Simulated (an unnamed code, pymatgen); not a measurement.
# Simulating diffraction from Li₂ScBr₄

Wanted: positions, intensities and indices of the lines of Li2ScBr4. The structure is made up (other elements in a known structure type) and was relaxed with DFT (PBE) in that symmetry; it need not be stable.

Library: pymatgen 2026.9.24; kinematic powder X-ray diffraction, neutral independent atoms without anomalous dispersion, Lorentz-polarisation factor of an unpolarised beam without monochromator.

## Run 1: Mo Kα1 X-rays, λ = 0.7093 Å

File run.py:

```python
from pymatgen.analysis.diffraction.xrd import XRDCalculator
from pymatgen.core import Lattice, Structure

s = Structure.from_spacegroup(
    "P-42m", Lattice.tetragonal(5.92742, 6.18849),
    ["Br", "Sc", "Li"],
    [[0.75001, 0.75001, 0.26116],
     [0, 0, 0],
     [0.5, 0, 0.5]], tol=1e-3)
print(s.composition.formula, "|", len(s), "sites | density %.3f g/cm^3" % s.density)
calc = XRDCalculator(wavelength="MoKa1", debye_waller_factors={"Br": 0.86, "Sc": 1.1, "Li": 1.3})
pat = calc.get_pattern(s, two_theta_range=(2, 17))
print("2theta      d       I   hkl x multiplicity")
for tt, d, i, hkls in zip(pat.x, pat.d_hkls, pat.y, pat.hkls):
    if i >= 1:
        print("%7.3f %7.4f %7.2f  " % (tt, d, i) + " ".join("(" + " ".join(map(str, h["hkl"])) + ")x%d" % h["multiplicity"] for h in hkls))
```

```console
$ python run.py
```

```text
Li2 Sc1 Br4 | 7 sites | density 2.890 g/cm^3
2theta      d       I   hkl x multiplicity
  6.860  5.9274    3.57  (1 0 0)x4
  9.505  4.2806    3.21  (1 0 1)x8
 11.731  3.4703  100.00  (1 1 1)x8
 13.163  3.0942   12.24  (0 0 2)x2
 13.745  2.9637   22.36  (2 0 0)x4
 15.249  2.6730    1.49  (2 0 1)x8
 16.381  2.4894    1.21  (1 1 2)x8
 16.738  2.4367    1.36  (2 1 1)x16
```

Run time: 0.96 s on 4 threads of Intel(R) Xeon(R) 6975P-C (Granite Rapids), on a shared host, peak memory 0.21 GiB.

8 lines are printed; the strongest is 111 at 11.73° (d = 3.470 Å).

## Run 2: Mo Kα1 X-rays, λ = 0.7093 Å, another structure (Li2ScBr4, R-3m)

File sample.cif:

```cif
data_sample
_cell_length_a 4.04259
_cell_length_b 4.04259
_cell_length_c 43.89070
_cell_angle_alpha 90.0000
_cell_angle_beta 90.0000
_cell_angle_gamma 120.0000
_space_group_name_H-M_alt 'R-3m'
_space_group_IT_number 166
loop_
_space_group_symop_operation_xyz
  'x,y,z'
  '-x,-y,-z'
  '-y,x-y,z'
  'y,-x+y,-z'
  '-x+y,-x,z'
  'x-y,x,-z'
  'y,x,-z'
  '-y,-x,z'
  'x-y,-y,-z'
  '-x+y,y,z'
  '-x,-x+y,-z'
  'x,x-y,z'
  'x+666667/1000000,y+333333/1000000,z+333333/1000000'
  '-x+666667/1000000,-y+333333/1000000,-z+333333/1000000'
  '-y+666667/1000000,x-y+333333/1000000,z+333333/1000000'
  'y+666667/1000000,-x+y+333333/1000000,-z+333333/1000000'
  '-x+y+666667/1000000,-x+333333/1000000,z+333333/1000000'
  'x-y+666667/1000000,x+333333/1000000,-z+333333/1000000'
  'y+666667/1000000,x+333333/1000000,-z+333333/1000000'
  '-y+666667/1000000,-x+333333/1000000,z+333333/1000000'
  'x-y+666667/1000000,-y+333333/1000000,-z+333333/1000000'
  '-x+y+666667/1000000,y+333333/1000000,z+333333/1000000'
  '-x+666667/1000000,-x+y+333333/1000000,-z+333333/1000000'
  'x+666667/1000000,x-y+333333/1000000,z+333333/1000000'
  'x+333333/1000000,y+666667/1000000,z+666667/1000000'
  '-x+333333/1000000,-y+666667/1000000,-z+666667/1000000'
  '-y+333333/1000000,x-y+666667/1000000,z+666667/1000000'
  'y+333333/1000000,-x+y+666667/1000000,-z+666667/1000000'
  '-x+y+333333/1000000,-x+666667/1000000,z+666667/1000000'
  'x-y+333333/1000000,x+666667/1000000,-z+666667/1000000'
  'y+333333/1000000,x+666667/1000000,-z+666667/1000000'
  '-y+333333/1000000,-x+666667/1000000,z+666667/1000000'
  'x-y+333333/1000000,-y+666667/1000000,-z+666667/1000000'
  '-x+y+333333/1000000,y+666667/1000000,z+666667/1000000'
  '-x+333333/1000000,-x+y+666667/1000000,-z+666667/1000000'
  'x+333333/1000000,x-y+666667/1000000,z+666667/1000000'
loop_
_atom_site_label
_atom_site_type_symbol
_atom_site_fract_x
_atom_site_fract_y
_atom_site_fract_z
_atom_site_occupancy
  Br1 Br 0.000000 0.000000 0.87066 1
  Br2 Br 0.666667 0.333333 0.70201 1
  Sc1 Sc 0.000000 0.000000 0.000000 1
  Li1 Li 0.000000 0.000000 0.81072 1
```

Changes to run.py:

```diff
@@ -2 +2 @@
-from pymatgen.core import Lattice, Structure
+from pymatgen.core import Structure
@@ -4,6 +4 @@
-s = Structure.from_spacegroup(
-    "P-42m", Lattice.tetragonal(5.92742, 6.18849),
-    ["Br", "Sc", "Li"],
-    [[0.75001, 0.75001, 0.26116],
-     [0, 0, 0],
-     [0.5, 0, 0.5]], tol=1e-3)
+s = Structure.from_file("sample.cif")
```

```console
$ python run.py
```

```text
Li6 Sc3 Br12 | 21 sites | density 3.035 g/cm^3
2theta      d       I   hkl x multiplicity
  2.778 14.6302   16.32  (0 0 0 3)x2
  5.558  7.3151   34.52  (0 0 0 6)x2
  8.341  4.8767    3.35  (0 0 0 9)x2
 11.129  3.6576   31.31  (0 0 0 12)x2
 11.665  3.4899    3.24  (1 0 -1 1)x12
 12.208  3.3353   87.67  (1 0 -1 4)x12
 12.522  3.2519    2.27  (1 0 -1 5)x12
 13.804  2.9513  100.00  (1 0 -1 8)x12
 14.891  2.7369    2.01  (1 0 -1 10)x12
 15.490  2.6316    2.31  (1 0 -1 11)x12
 16.726  2.4384    3.55  (0 0 0 18)x2
```

Time and hardware: 1 s on 4 threads of Intel(R) Xeon(R) 6975P-C (Granite Rapids) (shared host), peak memory 0.21 GiB.

11 lines are printed; the strongest is 018 at 13.80° (d = 2.951 Å).

## Run 3: Mo Kα1 X-rays, λ = 0.7093 Å, another structure (Li2ScBr4, I4/mmm)

Changes to run.py:

```diff
@@ -2 +2 @@
-from pymatgen.core import Structure
+from pymatgen.core import Lattice, Structure
@@ -4 +4,7 @@
-s = Structure.from_file("sample.cif")
+s = Structure.from_spacegroup(
+    "I4/mmm", Lattice.tetragonal(5.46421, 11.41399),
+    ["Br", "Br", "Sc", "Li"],
+    [[0, 0.5, 0],
+     [0, 0, 0.24209],
+     [0, 0, 0],
+     [0, 0.5, 0.25]], tol=1e-3)
```

```console
$ python run.py
```

```text
Li4 Sc2 Br8 | 14 sites | density 3.688 g/cm^3
2theta      d       I   hkl x multiplicity
  7.126  5.7070    1.78  (0 0 2)x2
  8.253  4.9286   11.61  (1 0 1)x8
 10.533  3.8638    1.34  (1 1 0)x4
 12.728  3.1995  100.00  (1 1 2)x8
 14.279  2.8535   35.90  (0 0 4)x2
 14.917  2.7321   64.77  (2 0 0)x4
```

It took 1 s on 4 threads of Intel(R) Xeon(R) 6975P-C (Granite Rapids), with other jobs on the host, peak memory 0.21 GiB.

6 lines are printed; the strongest is 112 at 12.73° (d = 3.200 Å).

## Run 4: Mo Kα1 X-rays, λ = 0.7093 Å, another structure (Li2ScBr4, I-4)

Changes to run.py:

```diff
@@ -5,4 +5,3 @@
-    "I4/mmm", Lattice.tetragonal(5.46421, 11.41399),
-    ["Br", "Br", "Sc", "Li"],
-    [[0, 0.5, 0],
-     [0, 0, 0.24209],
+    "I-4", Lattice.tetragonal(6.20234, 11.47045),
+    ["Br", "Sc", "Li", "Li"],
+    [[0.26697, 0.2438, 0.12264],
@@ -10 +9,2 @@
-     [0, 0.5, 0.25]], tol=1e-3)
+     [0.5, 0, 0.25],
+     [0.5, 0.5, 0]], tol=1e-3)
```

```console
$ python run.py
```

```text
Li4 Sc2 Br8 | 14 sites | density 2.848 g/cm^3
2theta      d       I   hkl x multiplicity
  7.091  5.7352    2.40  (0 0 2)x2
  7.454  5.4558    4.26  (1 0 1)x8
  9.277  4.3857    1.60  (1 1 0)x4
 11.685  3.4838  100.00  (1 1 2)x8
 12.511  3.2547    1.85  (1 0 3)x8
 13.133  3.1012   24.40  (2 0 0)x4
 14.208  2.8676   10.18  (0 0 4)x2
 15.118  2.6961    3.50  (2 1 1)x16
```

Run time: 0.97 s on 4 threads of Intel(R) Xeon(R) 6975P-C (Granite Rapids), on a shared host, peak memory 0.21 GiB.

8 lines are printed; the strongest is 112 at 11.69° (d = 3.484 Å).

**Reading.** The cell of run 1 is tetragonal, P-42m. In the true structure no condition holds for general hkl: the lattice is primitive. The space group sets no further condition on zones or rows. Absences alone leave P4, P-4, P4/m, P422, P4mm, P-42m, P-4m2 and P4/mmm; intensities must choose among them. The listed lines don't settle it: they also obey conditions that the true group lacks (for one, 00l: l=2n), since the lines that break them are weak, overlapped or out of range. Groups such as P4_2, P4_2/m and P4_222, each with conditions of its own, can't be excluded from this list.

[Logs are printed without paths, hosts, clocks, repeated set-up lines and the standing remarks that a program may print on its own settings, such as how far it seeks lower states.]

[A formula made up here can match a known compound.]
